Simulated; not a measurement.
## 4-layer 1T-SnBrI (AA) in a perpendicular field

Aim: how the 4-layer 1T-SnBrI (AA) screens a field along its normal, and what the field does to its bands. A positive field points along +c.

Calculated with an electronic-structure code; plane-wave DFT, PBE-D3(BJ), built-in PAW.

**1. The starting structure**

The cell holds 12 atoms: 4 I, 4 Sn and 4 Br. Its edges and angles: a = 4.062 Å, b = 4.062 Å, c = 69.449 Å, α = 90.0°, β = 90.0°, γ = 120.0°. Regions: layer 1: 1T-SnBrI, 3 atoms (1 I, 1 Sn and 1 Br); layer 2: 1T-SnBrI, 3 atoms (1 I, 1 Sn and 1 Br); layer 3: 1T-SnBrI, 3 atoms (1 I, 1 Sn and 1 Br); layer 4: 1T-SnBrI, 3 atoms (1 I, 1 Sn and 1 Br). Vacuum lies along c.

**2. Relaxing the slab**

The starting cell is a guess, so the in-plane lattice and the atoms are relaxed first, with the slab cut off from its images along the normal.

Contents of input.yaml:

```yaml
crystal:
  lattice:
    - [4.0621765, 0.0, 0.0]
    - [-2.03108825, 3.5179480437, 0.0]
    - [0.0, 0.0, 69.4494766118]
  atoms:
    - { symbol: I, position: [0.6666666667, 0.3333333333, 0.3614138108] }
    - { symbol: Sn, position: [0.0, 0.0, 0.381547673] }
    - { symbol: Br, position: [0.3333333333, 0.6666666667, 0.3956094487] }
    - { symbol: I, position: [0.6666666667, 0.3333333333, 0.4424060577] }
    - { symbol: Sn, position: [0.0, 0.0, 0.4625399199] }
    - { symbol: Br, position: [0.3333333333, 0.6666666667, 0.4766016955] }
    - { symbol: I, position: [0.6666666667, 0.3333333333, 0.5233983045] }
    - { symbol: Sn, position: [0.0, 0.0, 0.5435321667] }
    - { symbol: Br, position: [0.3333333333, 0.6666666667, 0.5575939423] }
    - { symbol: I, position: [0.6666666667, 0.3333333333, 0.6043905513] }
    - { symbol: Sn, position: [0.0, 0.0, 0.6245244135] }
    - { symbol: Br, position: [0.3333333333, 0.6666666667, 0.6385861892] }
  periodic: [true, true, false]
kpoints:
  mp_grid: { grid: [12, 12, 1] }
hamiltonian:
  xc: pbe
  dispersion: d3bj
scf:
  occupations: { method: fermi_dirac, width: 0.05 }
  convergence: { dr2_threshold: 1.0e-09 }
relax:
  f_tol: 0.004
  max_steps: 90
  cell: {}
output:
  write_potential: true
  write_density: true
  volumetric_format: npy
```

Launch:

```
dft run input.yaml --threads 4 --pin off --max-ram 12288MiB --backend cpu --events-out ev --progress --plain --runs-dir out
```

Numbers of over 12 decimals in the logs are rounded to 6 here.

The program printed:

```text
Warning: relax.cell: scf.convergence.dr2_threshold = 1e-9 eV is looser than the 1.40263621404e-10 eV advised for a relaxation that steers and ends on the stress (1e-10 eV for each atom of the cell: 12, times the square of relax.cell.stress_2d_tol = 0.05 N/m over 29.2 Å (the atoms' height at the walk's start and 5 Å past either face), 1.709e-2 GPa, over a crystal's default 0.05). What an SCF threshold leaves in a stress goes as its square root, and in the free energy as the threshold itself, and one threshold admits the most on a small cell: [figures from the program's tests cut] Set scf.convergence.dr2_threshold to 1.40263621404e-10 eV or tighter. [rest of the remark cut]
Engine: dft, aarch64-unknown-linux-gnu
Pseudopotentials: kind: paw
Pseudopotential: I, paw, valence charge 17, recommended cutoff 420 eV (normal), I.paw
Pseudopotential: Sn, paw, valence charge 14, recommended cutoff 420 eV (normal), Sn.paw
Pseudopotential: Br, paw, valence charge 7, recommended cutoff 420 eV (normal), Br.paw
Functional definition: PBE
  parameter kappa = 0.804
  parameter beta = 0.066725
  exchange = pbe_x(kappa = kappa, mu = beta*pi^2/3)
  correlation = pbe_c(beta = beta)
Crystal: 12 atoms, lattice volume = 992.470 Å³
Basis set: ecut = 420 eV, 19373 PW (Γ), exchange–correlation on 60×60×960 points (8 copies of the dense FFT grid, shifted against one another)
Bands: 92, of which v1, the nominal top of the filled ones, is band 76 counted from 1 (75 counted from 0)
Symmetry: 6 space group operations
Space group: P3m1 (ITA 156), of the structure as read, at distance tolerance 1.0e-4 Å
k-points: 19 of 144 (time reversal used)
Non-local potential: I, projectors of the file, l = 0: 2, l = 1: 2, l = 2: 2, l = 3: 2
Non-local potential: Sn, projectors of the file, l = 0: 2, l = 1: 2, l = 2: 2, l = 3: 2
Non-local potential: Br, projectors of the file, l = 0: 2, l = 1: 2, l = 2: 2
PAW form: soft (Blöchl's): semilocal exchange-correlation on the pseudo side does not see the compensation charge
PAW one-centre angular grid: I, 590 points (default); XC on 64 Gauss nodes
PAW one-centre angular grid: Sn, 590 points (default); XC on 64 Gauss nodes
PAW one-centre angular grid: Br, 110 points (default); XC on 64 Gauss nodes
Initial density: superposition of atomic densities (neutral atoms: chi_scale 0, normalization atom), corrected by the library's trained network
Initial wavefunctions: pseudopotential atomic-orbital guess
Functional: x = pbe(κ = 0.804, μ = 0.219515), c = pbe(β = 0.066725)
SCF iter   1: F=—  HF=-65277.774585 eV  |F-HF|=—  |Δ(HF+E_count)|=         —  Δρ=2.60e-3  dr2=5.42e0  ethr=1.77e-3  ⟨swp⟩=15.9  Hψ=12108  notcnv=0  defer=62
preconditioner: auto → LDOS  [metal: Δε(μ)=0.036 eV  Ē_g=9.518 eV  σ=0.050 eV  W_gap=0.18  n_scr=158 (ndim 8)  ℏωp=9.4 eV  f_vac=0.672  D(μ)=1.76/eV (n_scr^D=12)  β→1.0]
SCF iter   2: F=—  HF=-65277.789440 eV  |F-HF|=—  |Δ(HF+E_count)|=   1.49e-2  Δρ=3.34e-3  dr2=4.97e-1  ethr=1.77e-3  ⟨swp⟩=4.2  Hψ=2824  notcnv=0  defer=141
SCF iter   3: F=—  HF=-65277.695875 eV  |F-HF|=—  |Δ(HF+E_count)|=   9.36e-2  Δρ=8.98e-4  dr2=1.98e-2  ethr=3.27e-4  ⟨swp⟩=4.1  Hψ=2903  notcnv=0  defer=141
SCF iter   4: F=—  HF=-65277.698536 eV  |F-HF|=—  |Δ(HF+E_count)|=   2.66e-3  Δρ=7.53e-4  dr2=5.77e-2  ethr=1.30e-5  ⟨swp⟩=3.4  Hψ=4130  notcnv=0  defer=141
SCF iter   5: F=—  HF=-65277.692147 eV  |F-HF|=—  |Δ(HF+E_count)|=   6.39e-3  Δρ=2.74e-4  dr2=5.86e-3  ethr=1.30e-5  ⟨swp⟩=2.9  Hψ=3017  notcnv=0  defer=136
SCF iter   6: F=—  HF=-65277.691484 eV  |F-HF|=—  |Δ(HF+E_count)|=   6.63e-4  Δρ=9.66e-5  dr2=4.91e-4  ethr=3.86e-6  ⟨swp⟩=3.1  Hψ=2591  notcnv=0  defer=132
SCF iter   7: F=—  HF=-65277.691475 eV  |F-HF|=—  |Δ(HF+E_count)|=   9.05e-6  Δρ=5.19e-5  dr2=2.42e-4  ethr=3.23e-7  ⟨swp⟩=3.0  Hψ=3113  notcnv=0  defer=132
SCF iter   8: F=—  HF=-65277.691456 eV  |F-HF|=—  |Δ(HF+E_count)|=   1.87e-5  Δρ=2.41e-5  dr2=3.08e-5  ethr=1.59e-7  ⟨swp⟩=2.2  Hψ=1973  notcnv=0  defer=132
SCF iter   9: F=—  HF=-65277.691467 eV  |F-HF|=—  |Δ(HF+E_count)|=   1.09e-5  Δρ=1.49e-5  dr2=9.45e-6  ethr=2.02e-8  ⟨swp⟩=2.7  Hψ=2701  notcnv=0  defer=132
SCF iter  10: F=—  HF=-65277.691578 eV  |F-HF|=—  |Δ(HF+E_count)|=   1.10e-4  Δρ=6.45e-6  dr2=1.43e-6  ethr=6.22e-9  ⟨swp⟩=2.8  Hψ=2475  notcnv=0  defer=132
SCF iter  11: F=—  HF=-65277.691578 eV  |F-HF|=—  |Δ(HF+E_count)|=   2.58e-7  Δρ=2.65e-6  dr2=1.14e-7  ethr=9.43e-10  ⟨swp⟩=3.0  Hψ=2899  notcnv=0  defer=132
SCF iter  12: F=—  HF=-65277.691578 eV  |F-HF|=—  |Δ(HF+E_count)|=   5.29e-8  Δρ=1.25e-6  dr2=1.88e-8  ethr=7.49e-11  ⟨swp⟩=3.3  Hψ=3150  notcnv=0  defer=132
SCF iter  13: F=—  HF=-65277.691578 eV  |F-HF|=—  |Δ(HF+E_count)|=   2.83e-8  Δρ=3.25e-7  dr2=2.80e-9  ethr=1.24e-11  ⟨swp⟩=3.2  Hψ=3210  notcnv=0  defer=132
SCF iter  14: F=-65277.691578 eV  HF=-65277.691578 eV  |F-HF|=1.99e-9  |Δ(HF+E_count)|=   1.62e-9  Δρ=1.18e-7  dr2=2.23e-10  ethr=1.00e-12  ⟨swp⟩=11.8  Hψ=13235  notcnv=0
SCF 1 converged in 14 iterations: F = -65277.691578 eV  dr2 = 2.23e-10
  greatest PAW one-centre occupation: 0.999 electrons in one spin orbital (limit 2), on the I atom at site 9 (counted from 0), in its partial waves of l = 2
relax step   1: F+E_penalty+E_count = -65277.69157800 eV  Δ(F+E_penalty+E_count) = +0.000e0 eV  max|allowed force component| = 5.289e0 eV/Å  Δτ_max = 0.0000 Å  P = +81.348 N/m  Ω = 992.470 Å³  fix = [c, alpha, beta]  reactions: c +0.000 N/m  (14 SCF iters, accepted)
Crystal: 12 atoms, lattice volume = 1043.813 Å³
Basis set: ecut = 420 eV, 20147 PW (Γ), exchange–correlation on 60×60×960 points (8 copies of the dense FFT grid, shifted against one another)
Initial density: handed on by an earlier stage of this run
Initial wavefunctions: those handed on with the density
iter 1 solved again at ethr=1.35e-4 eV; its pass at ethr=3.10e-3 eV (dr2=2.05e-1 eV) is discarded
SCF iter   1: F=—  HF=-65285.976710 eV  |F-HF|=—  |Δ(HF+E_count)|=         —  Δρ=3.23e-3  dr2=2.11e-1  ethr=1.35e-4  ⟨swp⟩=5.3  Hψ=12269  notcnv=0
preconditioner: auto → Resta (q_TF=auto, 1.979 Å⁻¹)  ε∞=2.0  [insulator: Δε(μ)=0.567 eV  Ē_g=9.052 eV  σ=0.050 eV  W_gap=0.99  n_scr=168 (ndim 8)  ℏωp=9.2 eV  f_vac=0.668  D(μ)=0.00/eV (n_scr^D=0)  ε∞_Penn≈2.0  vacuum switching on, ρ_ref=5.9e-3 e/Å³]
SCF iter   2: F=—  HF=-65285.974061 eV  |F-HF|=—  |Δ(HF+E_count)|=   2.65e-3  Δρ=1.91e-3  dr2=1.03e0  ethr=1.35e-4  ⟨swp⟩=3.7  Hψ=4651  notcnv=0  defer=140  recentre
preconditioner: auto → LDOS  [insulator: Δε(μ)=0.144 eV  Ē_g=8.981 eV  σ=0.050 eV  W_gap=0.57  n_scr=168 (ndim 8)  ℏωp=9.2 eV  f_vac=0.668  D(μ)=1.19/eV (n_scr^D=10)  ε∞_Penn≈2.0  β→1.0]
[...]
Initial wavefunctions: pseudopotential atomic-orbital guess (no wavefunctions were taken with the density)
iter 1 solved again at ethr=2.67e-6 eV; its pass at ethr=3.10e-3 eV (dr2=4.06e-3 eV) is discarded
SCF iter   1: F=—  HF=-65291.826620 eV  |F-HF|=—  |Δ(HF+E_count)|=         —  Δρ=6.63e-4  dr2=1.62e-4  ethr=2.67e-6  ⟨swp⟩=4.1  Hψ=16164  notcnv=0
preconditioner: auto → Resta (q_TF=auto, 1.944 Å⁻¹)  ε∞=2.1  [insulator: Δε(μ)=1.440 eV  Ē_g=8.905 eV  σ=0.050 eV  W_gap=1.00  n_scr=180 (ndim 8)  ℏωp=9.2 eV  f_vac=0.616  D(μ)=0.00/eV (n_scr^D=0)  ε∞_Penn≈2.1  vacuum switching on, ρ_ref=5.8e-3 e/Å³]
SCF iter   2: F=—  HF=-65291.899385 eV  |F-HF|=—  |Δ(HF+E_count)|=   7.28e-2  Δρ=3.33e-4  dr2=5.53e-5  ethr=1.06e-7  ⟨swp⟩=3.2  Hψ=3673  notcnv=0
SCF iter   3: F=—  HF=-65291.925020 eV  |F-HF|=—  |Δ(HF+E_count)|=   2.56e-2  Δρ=1.33e-4  dr2=4.82e-5  ethr=3.64e-8  ⟨swp⟩=3.2  Hψ=3016  notcnv=0  defer=2
SCF iter   4: F=—  HF=-65291.930236 eV  |F-HF|=—  |Δ(HF+E_count)|=   5.22e-3  Δρ=3.95e-5  dr2=7.08e-6  ethr=3.17e-8  ⟨swp⟩=2.3  Hψ=2441  notcnv=0  defer=2
SCF iter   5: F=—  HF=-65291.931066 eV  |F-HF|=—  |Δ(HF+E_count)|=   8.29e-4  Δρ=1.09e-5  dr2=9.22e-7  ethr=4.66e-9  ⟨swp⟩=2.7  Hψ=2351  notcnv=0  defer=3
SCF iter   6: F=—  HF=-65291.931124 eV  |F-HF|=—  |Δ(HF+E_count)|=   5.88e-5  Δρ=3.07e-6  dr2=5.86e-7  ethr=6.07e-10  ⟨swp⟩=2.8  Hψ=2549  notcnv=0  defer=3
SCF iter   7: F=—  HF=-65291.931128 eV  |F-HF|=—  |Δ(HF+E_count)|=   3.49e-6  Δρ=1.13e-6  dr2=1.81e-8  ethr=3.86e-10  ⟨swp⟩=1.8  Hψ=1885  notcnv=0  defer=3
SCF iter   8: F=—  HF=-65291.931129 eV  |F-HF|=—  |Δ(HF+E_count)|=   6.62e-7  Δρ=4.14e-7  dr2=3.62e-9  ethr=1.19e-11  ⟨swp⟩=3.0  Hψ=3591  notcnv=0  defer=3
SCF iter   9: F=—  HF=-65291.931129 eV  |F-HF|=—  |Δ(HF+E_count)|=   9.73e-8  Δρ=2.00e-7  dr2=3.52e-9  ethr=1.00e-12  ⟨swp⟩=18.8  Hψ=13382  notcnv=0
iter 10 met the thresholds in force, and the SCF goes on: an eigenvalue changes by 1.76 meV, over its tolerance of 1.12 meV (output.eigenvalues, Limitations)
SCF iter  10: F=-65291.931129 eV  HF=-65291.931129 eV  |F-HF|=1.03e-9  |Δ(HF+E_count)|=  2.47e-10  Δρ=8.17e-8  dr2=3.05e-10  ethr=1.00e-12  ⟨swp⟩=7.7  Hψ=10400  notcnv=0
iter 11 met the thresholds in force, and the SCF goes on: an eigenvalue changes by 2.17 meV, over its tolerance of 1.02 meV (output.eigenvalues, Limitations)
SCF iter  11: F=-65291.931129 eV  HF=-65291.931129 eV  |F-HF|=8.85e-9  |Δ(HF+E_count)|=   7.67e-9  Δρ=3.69e-8  dr2=1.68e-11  ethr=1.00e-12  ⟨swp⟩=7.4  Hψ=9179  notcnv=0
Mixer restart at iter 11: flushing history
SCF iter  12: F=-65291.931129 eV  HF=-65291.931129 eV  |F-HF|=1.15e-9  |Δ(HF+E_count)|=   9.74e-9  Δρ=3.75e-8  dr2=2.32e-10  ethr=1.00e-12  ⟨swp⟩=7.7  Hψ=9690  notcnv=0
SCF 15 converged in 12 iterations: F = -65291.931129 eV  dr2 = 2.32e-10
relax step  15: F+E_penalty+E_count = -65291.93112870 eV  Δ(F+E_penalty+E_count) = -8.605e-3 eV  max|allowed force component| = 1.155e-3 eV/Å  Δτ_max = 0.0000 Å  P = +0.008 N/m  Ω = 1160.445 Å³  fix = [c, alpha, beta]  reactions: c +0.000 N/m  stress off target by 7.78e-3 N/m on what of the cell is left free  SCF on the basis re-selected at this cell (its energy is not comparable with the rows above)  (12 SCF iters)
basis re-selected at this cell: Δ(F+E_penalty+E_count) = -8.605e-3 eV, ΔP = -0.008 N/m vs the last step (what re-selecting the basis moved, of the pressure what is left beyond the Pulay correction that the steps carried, after the strain that the cell walked since its last selection, with what the two solves' SCF thresholds leave and, on support functions, any second-order correction that the steps lacked; it is no m [...]
WARN: The output density's exchange-correlation potential varies sharply where the density is thin. Do not read a vacuum level from v_tot or v_xc, or from such a field of the output density. On a cell that repeats whose density bears no net charge and no dipole along the vacuum's axis use v_es (v_loc + v_h of the components); under efield.dipole_correction with no amplitude use v_es + v_field, which holds any externa [...]
SCF converged after 12 iterations
an eigenvalue changed by more than its tolerance at an iteration that met the thresholds in force, so the SCF went on 2 times, its first undamped step at iteration 11: the last check found none over its tolerance
Free energy (F): -65291.931129 eV
Harris-Foulkes:  -65291.931129 eV  (|F-HF|=1.15e-9)
Internal energy: -65291.931129 eV  (E = F + TS)
E sigma→0 (E₀):  -65291.931129 eV
Entropy (-TS):   -0.000000 eV (-0.000 meV/atom)
Fermi energy:    -4.971287 eV
--- Per-component energies (eV) ---
  E_band       = -3865.702319
  E_kinetic    = 2022.436504
  E_local      = -1092698.599528  (includes V_loc(G=0)·N_el)
  E_nonlocal   = -215.821696
  E_hartree    = 545717.288389
  E_xc         = -3101.598982
  E_vxc        = -1311.365836  (∫ρ·V_xc dr)
  E_paw        = -44774.562849  (= ΣΔE_a)
  E_vpaw       = -3096.919666  (= ΣTr[D̂ρ^β])
  E_aug_tail   = 0.000002  (compensation charges beyond the density's cutoff)
  E_ewald      = 527761.933576
  E_disp       = -3.006544  (pairwise vdW)
  E_smearing   = -0.000000  (= −TS)
  E_closure    = -0.000000  (closes the sum)
  Σ components = -65291.931129   (vs F -65291.931129, Δ=0.00e0)
--- Forces (eV/Å), atoms counted from 1 ---
  atom   1  I     -0.00000000     0.00000000     0.00036065
  atom   2  Sn     0.00000000     0.00000000    -0.00012687
  atom   3  Br     0.00000000    -0.00000000     0.00032404
  atom   4  I      0.00000000     0.00000000    -0.00027724
  atom   5  Sn     0.00000000     0.00000000     0.00033489
  atom   6  Br     0.00000000    -0.00000000    -0.00056050
  atom   7  I      0.00000000     0.00000000    -0.00031451
  atom   8  Sn     0.00000000     0.00000000     0.00073267
  atom   9  Br     0.00000000    -0.00000000     0.00008704
  atom  10  I      0.00000000     0.00000000     0.00028278
  atom  11  Sn     0.00000000     0.00000000    -0.00115532
  atom  12  Br    -0.00000000    -0.00000000     0.00031184
  max |Σ_I F_I| component: 5.28e-7 eV/Å
--- 2D stress c σ (N/m, compression-positive) ---
        0.007784       0.000000      -0.000000
        0.000000       0.007784       0.000000
       -0.000000       0.000000       0.000000
  P = ½ c Tr σ = 0.0078 N/m
--- Band table (eV; the first three rows and the last of 19) ---
  k-point 0: bands = [... 72 lower, -6.6130, -6.6130, -6.2805, -5.8981, -4.3402, -4.0302, -3.7581, -3.4764, ... 12 higher]
  k-point 1: bands = [... 72 lower, -6.6384, -6.4426, -6.1745, -5.8660, -4.1306, -3.8476, -3.5765, -3.2996, ... 12 higher]
  k-point 2: bands = [... 72 lower, -6.6360, -6.3489, -6.0785, -5.8033, -3.8804, -3.5828, -3.3118, -3.1713, ... 12 higher]
  k-point 18: bands = [... 72 lower, -6.7544, -6.4277, -6.1396, -5.8061, -3.1830, -2.7826, -2.7677, -2.4499, ... 12 higher]
  the weakly bound empty levels are not read free of the cell's end (no_gap_told)
--- Relaxed structure (14 steps of the walk, 14 accepted, 1 SCFs on fresh bases) ---
  F+E_penalty+E_count = -65291.93112870 eV   max|allowed force component| = 1.155e-3 eV/Å   (the final SCF, on the basis selected at the relaxed cell)
  cell:  # Å, volume = 1160.4448 Å³
    - [4.392507, 0, 0]
    - [-2.196253, 3.804023, 0]
    - [0, 0, 69.4494766118]
  atoms:
    - { symbol: I, position: [0.666667, 0.333333, 0.330951] }
    - { symbol: Sn, position: [-4.990607730735614e-17, 0, 0.358778] }
    - { symbol: Br, position: [0.333333, 0.666667, 0.382002] }
    - { symbol: I, position: [0.666667, 0.333333, 0.426923] }
    - { symbol: Sn, position: [-1.727737185079177e-17, 0, 0.454657] }
    - { symbol: Br, position: [0.333333, 0.666667, 0.477852] }
    - { symbol: I, position: [0.666667, 0.333333, 0.522644] }
    - { symbol: Sn, position: [1.4998772308716212e-17, 0, 0.550375] }
    - { symbol: Br, position: [0.333333, 0.666667, 0.573573] }
    - { symbol: I, position: [0.666667, 0.333333, 0.618491] }
    - { symbol: Sn, position: [4.769115723966549e-17, 0, 0.646284] }
    - { symbol: Br, position: [0.333333, 0.666667, 0.669615] }
```

Run time: 21 min. Hardware: 4 threads of Arm Neoverse V1, shared host; peak memory 3.3 GiB; 82 min of CPU time.

Step by step:

```csv
step,energy less that of the first step (eV),largest force component (eV/Å),volume (Å³)
1,0.0000,5.2888,992.47
2,-8.2541,2.9928,1043.81
3,-11.9026,1.5949,1092.23
4,-13.3187,0.6503,1145.66
5,-13.8222,0.2476,1197.24
6,-13.9799,0.1107,1220.92
7,-14.0614,0.0635,1217.39
8,-14.1218,0.0497,1207.49
9,-14.1683,0.0359,1194.43
10,-14.2015,0.0217,1181.11
11,-14.2222,0.0140,1169.17
12,-14.2306,0.0143,1159.42
13,-14.2307,0.0254,1160.90
14,-14.2309,0.0011,1160.45
15*,-14.2396,0.0012,1160.45
```

Relaxation steps marked * repeat the geometry before them on a plane-wave basis chosen anew for their cell, so energy and pressure can jump there.

The run keeps the 6 symmetry operations that it works with, so distortions that break them were not tested.

```csv
cell as run,before,after,change
a (Å),4.062,4.393,+8.1 %
b (Å),4.062,4.393,+8.1 %
```

The atoms that moved most (Å, along periodic axes as changes of fractional coordinates times the final cell, across vacuum about the mean position):

```csv
atom,dx,dy,dz,length
Br12,0.000,0.000,2.155,2.155
I1,0.000,0.000,-2.116,2.116
Sn2,0.000,0.000,-1.581,1.581
Sn11,0.000,0.000,1.511,1.511
Br9,0.000,0.000,1.110,1.110
I4,0.000,0.000,-1.075,1.075
I10,0.000,0.000,0.979,0.979
Br3,0.000,0.000,-0.945,0.945
```

The lattice constant a goes from 4.062 to 4.393 Å.

[end of part 1 of 4]

[Logs are printed without paths, hosts, clocks, repeated set-up lines and the standing remarks that a program may print on its own settings, such as how far it seeks lower states.]

[Hosts, paths, dates, database ids (printed as entryN), source tags and the programs' standing remarks are cut or masked in the printed files.]

[Maps of the electrostatic potential energy from the program leave out the sawtooth potential of an applied field or a dipole correction, so their vacuum need not be flat; planar profiles and work functions include it.]
